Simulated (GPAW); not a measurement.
An input for GPAW 26.7.0 (AsP (honeycomb bilayer)):

```python
import json
import numpy as np
from gpaw.mpi import world
from gpaw.response.g0w0 import G0W0

gw = G0W0('full.gpw',
    filename='gw',
    kpts=[0, 2, 8, 12],
    bands=(8, 12),
    ecut=24,
    nbands=44,
    truncation='2D',
    integrate_gamma='sphere',
    q0_correction=True,
    frequencies={'type': 'nonlinear', 'domega0': 0.15, 'omega2': 15.0},
    eta=0.1,
    nblocksmax=True)
gw.calculate()
res = {mode: {k: v for k, v in r.items() if k != 'sigma_eskwn'}
       for mode, r in gw.all_results.items()}

if world.rank == 0:
    with open('result.json', 'w') as f:
        json.dump(res, f, default=lambda x: x.tolist())
```

```sh
mpirun -n 8 gpaw python run.py
```

The stored states that it reads are on a 15×15×1 mesh. The cell holds 4 atoms: 2 P and 2 As. Its edges and angles: a = 3.393 Å, b = 3.393 Å, c = 16.900 Å, α = 90.0°, β = 90.0°, γ = 120.0°. It derives from AsP. Vacuum lies along c.

How long will it take on 8 MPI ranks of Arm Neoverse V1, shared host, and how much memory?

It took 4.3 min; on shared hardware allow 2.1 min to 8.5 min. Peak host memory was 3.6 GiB.

The screening grows as filled bands × empty bands × pairs of k points, times the square of the screening basis for the matrix.

[Paths, hosts, dates, memory and timing lines, banners, echoed tables and standing remarks are left out of the program output.]

[Logs are printed without paths, hosts, clocks, repeated set-up lines and the standing remarks that a program may print on its own settings, such as how far it seeks lower states.]

[Runs of the session that timed out or met a known fault of the program may be left out.]

[Hosts, paths, dates, database ids (printed as entryN), source tags and the programs' standing remarks are cut or masked in the printed files.]
